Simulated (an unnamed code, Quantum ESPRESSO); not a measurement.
# Tuning the work function of Pt(100), part 5 of 7

Aim: how a monolayer of each of several elements shifts the work function of Pt(100).

Quantum ESPRESSO 7.5; plane-wave DFT, PBE, GBRV ultrasoft pseudopotentials; geometry by the unnamed code with PAW datasets.

So far. Step 8 (SCF with pw.x, Ag overlayer): The covered face stands at 4.45 eV against 5.71 eV when clean. Step 8 (SCF with pw.x, Ag overlayer): Inside the slab this potential holds the local part of the pseudopotentials, which can be repulsive at the nuclei; only its value in the vacuum has a meaning of its own.

### 9. Projections on atomic orbitals, Ag overlayer

File Ag.pdos.in:

```
&projwfc
  prefix = 'Ag.esm'
  outdir = './out'
  filpdos = 'Ag.pdos'
  Emin = -13.055
  Emax = -1.054
  DeltaE = 0.1
  ngauss = 0
  degauss = 0.01
/
```

Run with:

```
$ OMP_NUM_THREADS=1 mpirun -n 4 projwfc.x -in Ag.pdos.in > Ag.pdos.out
```

Numbers of over 12 decimals in the logs are rounded to 6 here.

Output:

```text
[banner, memory and clock lines left out]
Program PROJWFC v.7.5 starts

          URL

     ./out/Ag.esm.save/

     IMPORTANT: XC functional enforced from input :
     Exchange-correlation= PBE
                           (   1   4   3   4   0   0   0)
     Any further DFT definition will be discarded
     Please, verify this is what you really want

     negative rho (up, down):  9.079E-01 0.000E+00

     Gaussian broadening (read from input): ngauss,degauss=   0    0.010000

     Calling projwave ....
     one sub-group per band group will be used

     linear algebra parallelized on   4 procs

  Problem Sizes
  natomwfc =           73
  nx       =           37
  nbnd     =           60
  nkstot   =           21
  npwx     =         1588
  nkb      =          108

     Atomic states used for projection
     (read from pseudopotential files):

     state #   1: atom   1 (Pt ), wfc  1 (l=1 m= 1)
     state #   2: atom   1 (Pt ), wfc  1 (l=1 m= 2)
     state #   3: atom   1 (Pt ), wfc  1 (l=1 m= 3)
     state #   4: atom   1 (Pt ), wfc  2 (l=2 m= 1)
     state #   5: atom   1 (Pt ), wfc  2 (l=2 m= 2)
     state #   6: atom   1 (Pt ), wfc  2 (l=2 m= 3)
     state #   7: atom   1 (Pt ), wfc  2 (l=2 m= 4)
     state #   8: atom   1 (Pt ), wfc  2 (l=2 m= 5)
     state #   9: atom   1 (Pt ), wfc  3 (l=0 m= 1)
     state #  10: atom   1 (Pt ), wfc  4 (l=1 m= 1)
     state #  11: atom   1 (Pt ), wfc  4 (l=1 m= 2)
     state #  12: atom   1 (Pt ), wfc  4 (l=1 m= 3)
     state #  13: atom   2 (Pt ), wfc  1 (l=1 m= 1)
     state #  14: atom   2 (Pt ), wfc  1 (l=1 m= 2)
     state #  15: atom   2 (Pt ), wfc  1 (l=1 m= 3)
     state #  16: atom   2 (Pt ), wfc  2 (l=2 m= 1)
     state #  17: atom   2 (Pt ), wfc  2 (l=2 m= 2)
     state #  18: atom   2 (Pt ), wfc  2 (l=2 m= 3)
     state #  19: atom   2 (Pt ), wfc  2 (l=2 m= 4)
     state #  20: atom   2 (Pt ), wfc  2 (l=2 m= 5)
     state #  21: atom   2 (Pt ), wfc  3 (l=0 m= 1)
     state #  22: atom   2 (Pt ), wfc  4 (l=1 m= 1)
     state #  23: atom   2 (Pt ), wfc  4 (l=1 m= 2)
     state #  24: atom   2 (Pt ), wfc  4 (l=1 m= 3)
     state #  25: atom   3 (Pt ), wfc  1 (l=1 m= 1)
     state #  26: atom   3 (Pt ), wfc  1 (l=1 m= 2)
     state #  27: atom   3 (Pt ), wfc  1 (l=1 m= 3)
     state #  28: atom   3 (Pt ), wfc  2 (l=2 m= 1)
     state #  29: atom   3 (Pt ), wfc  2 (l=2 m= 2)
     state #  30: atom   3 (Pt ), wfc  2 (l=2 m= 3)
     state #  31: atom   3 (Pt ), wfc  2 (l=2 m= 4)
     state #  32: atom   3 (Pt ), wfc  2 (l=2 m= 5)
     state #  33: atom   3 (Pt ), wfc  3 (l=0 m= 1)
     state #  34: atom   3 (Pt ), wfc  4 (l=1 m= 1)
     state #  35: atom   3 (Pt ), wfc  4 (l=1 m= 2)
     state #  36: atom   3 (Pt ), wfc  4 (l=1 m= 3)
     state #  37: atom   4 (Pt ), wfc  1 (l=1 m= 1)
     state #  38: atom   4 (Pt ), wfc  1 (l=1 m= 2)
     state #  39: atom   4 (Pt ), wfc  1 (l=1 m= 3)
     state #  40: atom   4 (Pt ), wfc  2 (l=2 m= 1)
     state #  41: atom   4 (Pt ), wfc  2 (l=2 m= 2)
     state #  42: atom   4 (Pt ), wfc  2 (l=2 m= 3)
     state #  43: atom   4 (Pt ), wfc  2 (l=2 m= 4)
     state #  44: atom   4 (Pt ), wfc  2 (l=2 m= 5)
     state #  45: atom   4 (Pt ), wfc  3 (l=0 m= 1)
     state #  46: atom   4 (Pt ), wfc  4 (l=1 m= 1)
     state #  47: atom   4 (Pt ), wfc  4 (l=1 m= 2)
     state #  48: atom   4 (Pt ), wfc  4 (l=1 m= 3)
     state #  49: atom   5 (Pt ), wfc  1 (l=1 m= 1)
     state #  50: atom   5 (Pt ), wfc  1 (l=1 m= 2)
     state #  51: atom   5 (Pt ), wfc  1 (l=1 m= 3)
     state #  52: atom   5 (Pt ), wfc  2 (l=2 m= 1)
     state #  53: atom   5 (Pt ), wfc  2 (l=2 m= 2)
     state #  54: atom   5 (Pt ), wfc  2 (l=2 m= 3)
     state #  55: atom   5 (Pt ), wfc  2 (l=2 m= 4)
     state #  56: atom   5 (Pt ), wfc  2 (l=2 m= 5)
     state #  57: atom   5 (Pt ), wfc  3 (l=0 m= 1)
     state #  58: atom   5 (Pt ), wfc  4 (l=1 m= 1)
     state #  59: atom   5 (Pt ), wfc  4 (l=1 m= 2)
     state #  60: atom   5 (Pt ), wfc  4 (l=1 m= 3)
     state #  61: atom   6 (Ag ), wfc  1 (l=0 m= 1)
     state #  62: atom   6 (Ag ), wfc  2 (l=1 m= 1)
     state #  63: atom   6 (Ag ), wfc  2 (l=1 m= 2)
     state #  64: atom   6 (Ag ), wfc  2 (l=1 m= 3)
     state #  65: atom   6 (Ag ), wfc  3 (l=2 m= 1)
     state #  66: atom   6 (Ag ), wfc  3 (l=2 m= 2)
     state #  67: atom   6 (Ag ), wfc  3 (l=2 m= 3)
     state #  68: atom   6 (Ag ), wfc  3 (l=2 m= 4)
     state #  69: atom   6 (Ag ), wfc  3 (l=2 m= 5)
     state #  70: atom   6 (Ag ), wfc  4 (l=0 m= 1)
     state #  71: atom   6 (Ag ), wfc  5 (l=1 m= 1)
     state #  72: atom   6 (Ag ), wfc  5 (l=1 m= 2)
     state #  73: atom   6 (Ag ), wfc  5 (l=1 m= 3)

[... projections of each state ...]
Lowdin Charges:

     Atom #   1: total charge =  15.9701, s =  0.4470,
     Atom #   1: total charge =  15.9701, p =  6.7807, pz=  2.1808, px=  2.3000, py=  2.3000,
     Atom #   1: total charge =  15.9701, d =  8.7424, dz2=  1.8383, dxz=  1.7562, dyz=  1.7562, dx2-y2=  1.5826, dxy=  1.8091,
     Atom #   2: total charge =  16.0092, s =  0.3538,
     Atom #   2: total charge =  16.0092, p =  7.0258, pz=  2.3611, px=  2.3324, py=  2.3324,
     Atom #   2: total charge =  16.0092, d =  8.6296, dz2=  1.8300, dxz=  1.6432, dyz=  1.6432, dx2-y2=  1.6726, dxy=  1.8406,
     Atom #   3: total charge =  15.9843, s =  0.3503,
     Atom #   3: total charge =  15.9843, p =  6.9920, pz=  2.3350, px=  2.3285, py=  2.3285,
     Atom #   3: total charge =  15.9843, d =  8.6420, dz2=  1.8185, dxz=  1.6633, dyz=  1.6633, dx2-y2=  1.6807, dxy=  1.8162,
     Atom #   4: total charge =  15.9950, s =  0.3529,
     Atom #   4: total charge =  15.9950, p =  6.9871, pz=  2.3322, px=  2.3275, py=  2.3275,
     Atom #   4: total charge =  15.9950, d =  8.6550, dz2=  1.8068, dxz=  1.6850, dyz=  1.6850, dx2-y2=  1.6385, dxy=  1.8398,
     Atom #   5: total charge =  16.0982, s =  0.3701,
     Atom #   5: total charge =  16.0982, p =  6.9873, pz=  2.3378, px=  2.3248, py=  2.3248,
     Atom #   5: total charge =  16.0982, d =  8.7408, dz2=  1.7764, dxz=  1.7584, dyz=  1.7584, dx2-y2=  1.5876, dxy=  1.8600,
     Atom #   6: total charge =  18.8890, s =  2.3641,
     Atom #   6: total charge =  18.8890, p =  6.7729, pz=  2.1720, px=  2.3005, py=  2.3005,
     Atom #   6: total charge =  18.8890, d =  9.7520, dz2=  1.9696, dxz=  1.9492, dyz=  1.9492, dx2-y2=  1.9258, dxy=  1.9581,
     Spilling Parameter:   0.0005

Note: The following floating-point exceptions are signalling: IEEE_DIVIDE_BY_ZERO IEEE_UNDERFLOW_FLAG
Note: The following floating-point exceptions are signalling: IEEE_DIVIDE_BY_ZERO IEEE_UNDERFLOW_FLAG
Note: The following floating-point exceptions are signalling: IEEE_DIVIDE_BY_ZERO IEEE_UNDERFLOW_FLAG
Note: The following floating-point exceptions are signalling: IEEE_DIVIDE_BY_ZERO IEEE_UNDERFLOW_FLAG
```

This step gave:

- spilling of the projection: 5.00e-4

Projected DOS an atom over height of the atomic layer and energy from the Fermi level. Columns are the atomic layers from the bottom up.

Ten even steps from '_' (0.03 states/eV) to '@' (4.23 states/eV), each cell a mean:
```
____________
____________
::........__
--====--::__
==----====__
++--::::==..
++::::::==..
++::----++..
--::::----..
++::::------
::------::**
==++**====@@
::--------%%
::------::**
::--::----##
..--::::--++
..==::--::::
..------..__
__::::....__
__......____
____________
____________
```
Columns: height of the atomic layer (Å) from -5.04 to 5.04; rows upwards: energy from the Fermi level (eV) from -8.00 to 1.50.

The atomic orbitals miss 0.1 % of the occupied states; for empty states the projections can miss much more.

### 10. Geometry from the unnamed code, Au overlayer

Level of this step: plane-wave DFT, PBE, unnamed-code PAW (unnamed code).

System of this step: Pt(100), 5 layers, one monolayer of Au on hollow sites. The cell holds 6 atoms: 5 Pt and 1 Au. Cell: a = 2.772 Å, b = 2.772 Å, c = 26.840 Å, α = 90.0°, β = 90.0°, γ = 90.0°. It derives from Pt. Vacuum lies along c.

File input.yaml:

```yaml
crystal:
  lattice:
    - [2.7718585823, 0.0, 0.0]
    - [0.0, 2.7718585823, 0.0]
    - [0.0, 0.0, 26.84]
  atoms:
    - { symbol: Pt, position: [0.0, 0.0, 0.3092399404] }
    - { symbol: Pt, position: [0.5, 0.5, 0.3822652757] }
    - { symbol: Pt, position: [0.0, 0.0, 0.455290611] }
    - { symbol: Pt, position: [0.5, 0.5, 0.5283159463] }
    - { symbol: Pt, position: [0.0, 0.0, 0.6013412817] }
    - { symbol: Au, position: [0.5, 0.5, 0.671607602] }
kpoints:
  mp_grid: { grid: [10, 10, 1] }
hamiltonian:
  xc: pbe
scf:
  occupations: { method: fermi_dirac, width: 0.1 }
  convergence: { dr2_threshold: 1.0e-08 }
efield:
  axis: 3
  dipole_correction: true
  ramp_position: 0.97
  ramp_width: 0.04
relax:
  f_tol: 0.01
  constraints: [{ sites: [0, 1, 2] }]
output:
  write_potential: true
  write_density: true
  volumetric_format: npy
```

Run with:

```
$ dft run input.yaml --threads 4 --pin off --max-ram 8192MiB --backend cpu --events-out ev --progress --plain --runs-dir out
```

Output:

```text
[...]
Crystal: 6 atoms, lattice volume = 206.217 Å³
Basis set: ecut = 420 eV, 4101 PW (Γ), exchange–correlation on 40×40×360 points (8 copies of the dense FFT grid, shifted against one another)
Bands: 66, of which v1, the nominal top of the filled ones, is band 55 counted from 1 (54 counted from 0)
Symmetry: 8 space group operations
[...]
F+E_penalty+E_count = -75763.11783625 eV   max|allowed force component| = 1.561e-4 eV/Å
  atoms:
    - { symbol: Pt, position: [0.0, 0.0, 0.309240] }
    - { symbol: Pt, position: [0.5, 0.5, 0.382265] }
    - { symbol: Pt, position: [0.0, 0.0, 0.455291] }
    - { symbol: Pt, position: [0.5, 0.5, 0.530692] }
    - { symbol: Pt, position: [8.50378939671546e-18, 0.0, 0.605861] }
    - { symbol: Au, position: [0.5, 0.5, 0.686050] }
[key lines of the parts left out:]
SCF converged after 6 iterations
Free energy (F): -75763.117836 eV
Fermi energy:    7.180874 eV
Dipole field:    D = 0.013926 V/Å  (p = 0.015870 e·Å, saw-weighted, corrected)
Work function:   Φ+ = 5.2640 eV   Φ− = 5.6378 eV
```

Run time: 28 s. Hardware: 4 threads; peak memory 0.67 GiB.

Relaxation path:

```csv
step,energy less that of the first step (eV),largest force component (eV/Å)
1,0.0000,1.8731
2,-0.1934,0.5203
3,-0.2475,0.0987
4,-0.2480,0.0140
5,-0.2480,0.0002
```

Forces are held to the 8 operations that the run works with; a distortion that breaks them can't arise in this run.

The atoms that moved most (Å):

```csv
atom,dx,dy,dz,length
Au6,0.000,0.000,0.388,0.388
Pt5,0.000,0.000,0.121,0.121
Pt4,0.000,0.000,0.064,0.064
```

The relaxation lowers the energy by 41 meV an atom. Held were the atoms numbered 1, 2 and 3; the forces quoted are those on the free ones.

This step gave:

```
free energy                     : -75763.1178 eV
energy at zero smearing         : -75762.9778 eV
smearing term TS                : 0.2800 eV
Fermi energy                    : 7.181 eV
work function of the upper face : 5.264 eV
work function of the lower face : 5.638 eV
dipole along the normal         : 0.01587 e·Å
```

### 11. Ground state, Au overlayer

Level of this step: plane-wave DFT, PBE, GBRV ultrasoft pseudopotentials (Quantum ESPRESSO 7.5).

File Au.esm.in:

```
&control
  prefix = 'Au.esm'
  outdir = './out'
  pseudo_dir = './pseudo'
  calculation = 'scf'
  tprnfor = .true.
/
&system
  ibrav = 0
  nat = 6
  ntyp = 2
  ecutwfc = 40
  ecutrho = 200
  occupations = 'smearing'
  smearing = 'mv'
  degauss = 0.02
  assume_isolated = 'esm'
  esm_bc = 'bc1'
/
&electrons
  conv_thr = 1e-07
  mixing_beta = 0.4
  electron_maxstep = 120
  mixing_mode = 'local-TF'
/
ATOMIC_SPECIES
  Pt  195.0840  pt_pbe_v1.4.uspp.F.UPF
  Au  196.9666  au_pbe_v1.uspp.F.UPF
CELL_PARAMETERS angstrom
  2.77185858230000 0.00000000000000 0.00000000000000
  0.00000000000000 2.77185858230000 0.00000000000000
  0.00000000000000 0.00000000000000 26.84000000000000
ATOMIC_POSITIONS crystal
  Pt  0.000000000000 0.000000000000 -0.188404780231
  Pt  0.500000000000 0.500000000000 -0.115379444931
  Pt  0.000000000000 0.000000000000 -0.042354109631
  Pt  0.500000000000 0.500000000000 0.033047235521
  Pt  0.000000000000 0.000000000000 0.108216710322
  Au  0.500000000000 0.500000000000 0.188404780231
K_POINTS automatic
  10 10 1 0 0 0
```

Run with:

```
$ OMP_NUM_THREADS=1 mpirun -n 4 pw.x -nk 4 -in Au.esm.in > Au.esm.out
```

Output:

```text
[banner, memory and clock lines left out]
Program PWSCF v.7.5 starts

          URL

     Message from routine setup:
     using ibrav=0 with symmetry is DISCOURAGED, use correct ibrav instead

     G-vector sticks info

     bravais-lattice index     =            0
     lattice parameter (alat)  =       5.2381  a.u.
     unit-cell volume          =    1391.6219 (a.u.)^3
     number of atoms/cell      =            6
     number of atomic types    =            2
     number of electrons       =        91.00
     number of Kohn-Sham states=           55
     kinetic-energy cutoff     =      40.0000  Ry
     charge density cutoff     =     200.0000  Ry
     scf convergence threshold =      1.0E-07
     mixing beta               =       0.4000
     number of iterations used =            8  local-TF  mixing
     Exchange-correlation= SLA  PW   PBE  PBE
                           (   1   4   3   4   0   0   0)

     Effective Screening Medium Method
     Boundary Conditions: Vacuum-Slab-Vacuum
     total charge in unit cell        =   0.0000
     grid points for fit at edges     =        4

     celldm(1)=   5.238054  celldm(2)=   0.000000  celldm(3)=   0.000000
     celldm(4)=   0.000000  celldm(5)=   0.000000  celldm(6)=   0.000000

     crystal axes: (cart. coord. in units of alat)
               a(1) = (   1.000000   0.000000   0.000000 )
               a(2) = (   0.000000   1.000000   0.000000 )
               a(3) = (   0.000000   0.000000   9.683034 )

     reciprocal axes: (cart. coord. in units 2 pi/alat)
               b(1) = (  1.000000  0.000000  0.000000 )
               b(2) = (  0.000000  1.000000  0.000000 )
               b(3) = (  0.000000  0.000000  0.103273 )

     PseudoPot. # 1 for Pt read from file:
     ./pseudo/pt_pbe_v1.4.uspp.F.UPF
     Pseudo is Ultrasoft + core correction, Zval = 16.0
     Generated by new atomic code, or converted to UPF format
     Using radial grid of  985 points,  6 beta functions with:
                l(1) =   0
                l(2) =   0
                l(3) =   1
                l(4) =   1
                l(5) =   2
                l(6) =   2
     Q(r) pseudized with  8 coefficients,  rinner =    1.300   1.300   1.300
                                                       1.300   1.300

     PseudoPot. # 2 for Au read from file:
     ./pseudo/au_pbe_v1.uspp.F.UPF
     Pseudo is Ultrasoft + core correction, Zval = 11.0
     Generated by new atomic code, or converted to UPF format
     Using radial grid of  985 points,  7 beta functions with:
                l(1) =   0
                l(2) =   0
                l(3) =   1
                l(4) =   1
                l(5) =   2
                l(6) =   2
                l(7) =   3
     Q(r) pseudized with  6 coefficients,  rinner =    1.900   1.900   1.900
                                                       1.900   1.900   1.900
[...]
iteration #114     ecut=    40.00 Ry     beta= 0.40
     Davidson diagonalization with overlap
     c_bands:  2 eigenvalues not converged
     c_bands:  3 eigenvalues not converged
     c_bands:  2 eigenvalues not converged
     c_bands:  5 eigenvalues not converged
     ethr =  1.00E-02,  avg # of iterations = 21.0

     negative rho (up, down):  9.542E+00 0.000E+00

     total energy              =   -1844.57555576 Ry
     estimated scf accuracy    <   10453.31817242 Ry

     iteration #115     ecut=    40.00 Ry     beta= 0.40
     Davidson diagonalization with overlap
     c_bands:  1 eigenvalues not converged
     ethr =  1.00E-02,  avg # of iterations = 35.5

     negative rho (up, down):  9.883E+00 0.000E+00

     total energy              =   -3010.29908758 Ry
     estimated scf accuracy    <   31376.80025420 Ry

     iteration #116     ecut=    40.00 Ry     beta= 0.40
     Davidson diagonalization with overlap
     ethr =  1.00E-02,  avg # of iterations =  3.9

     negative rho (up, down):  6.332E+00 0.000E+00

     total energy              =   -1469.78331202 Ry
     estimated scf accuracy    <   31642.94771523 Ry

     iteration #117     ecut=    40.00 Ry     beta= 0.40
     Davidson diagonalization with overlap
     c_bands:  2 eigenvalues not converged
     c_bands:  1 eigenvalues not converged
     c_bands:  1 eigenvalues not converged
     c_bands:  4 eigenvalues not converged
     ethr =  1.00E-02,  avg # of iterations = 32.3

     negative rho (up, down):  1.095E+01 0.000E+00

     total energy              =   -2846.93441795 Ry
     estimated scf accuracy    <   22989.27848455 Ry

     iteration #118     ecut=    40.00 Ry     beta= 0.40
     Davidson diagonalization with overlap
     c_bands:  4 eigenvalues not converged
     c_bands:  1 eigenvalues not converged
     c_bands:  5 eigenvalues not converged
     c_bands:  3 eigenvalues not converged
     ethr =  1.00E-02,  avg # of iterations = 23.0

     negative rho (up, down):  1.401E+01 0.000E+00

     total energy              =   -3318.47336207 Ry
     estimated scf accuracy    <   31466.37818630 Ry

     iteration #119     ecut=    40.00 Ry     beta= 0.40
     Davidson diagonalization with overlap
     c_bands:  3 eigenvalues not converged
     c_bands:  2 eigenvalues not converged
     ethr =  1.00E-02,  avg # of iterations = 17.3

     negative rho (up, down):  1.496E+01 0.000E+00

     total energy              =   -2102.36806729 Ry
     estimated scf accuracy    <   32293.59836762 Ry

     iteration #120     ecut=    40.00 Ry     beta= 0.40
     Davidson diagonalization with overlap
     c_bands:  1 eigenvalues not converged
     c_bands:  4 eigenvalues not converged
     ethr =  1.00E-02,  avg # of iterations = 13.9

     negative rho (up, down):  1.661E+01 0.000E+00

     total energy              =   -2365.10186964 Ry
     estimated scf accuracy    <   30807.52417225 Ry

     End of self-consistent calculation

     convergence NOT achieved after 120 iterations: stopping

     XML data file, charge density

Note: The following floating-point exceptions are signalling: IEEE_DIVIDE_BY_ZERO IEEE_UNDERFLOW_FLAG
Note: The following floating-point exceptions are signalling: IEEE_DIVIDE_BY_ZERO IEEE_UNDERFLOW_FLAG
Note: The following floating-point exceptions are signalling: IEEE_DIVIDE_BY_ZERO IEEE_UNDERFLOW_FLAG
Note: The following floating-point exceptions are signalling: IEEE_DIVIDE_BY_ZERO IEEE_UNDERFLOW_FLAG
```

The run ended without convergence. The estimated SCF accuracy went from 1.95e+03 Ry in the first cycle kept to 13.5 Ry at best and 3.08e+04 Ry in the last.

More iterations help only where the error still falls; otherwise the mixing, the start or the set-up has to change.

(Continued in part 6 of 7.)

[Logs are printed without paths, hosts, clocks, repeated set-up lines and the standing remarks that a program may print on its own settings, such as how far it seeks lower states.]

[Hosts, paths, dates, database ids (printed as entryN), source tags and the programs' standing remarks are cut or masked in the printed files.]

[Maps of the electrostatic potential energy from the unnamed code leave out the sawtooth potential of an applied field or a dipole correction, so their vacuum need not be flat; planar profiles and work functions include it.]
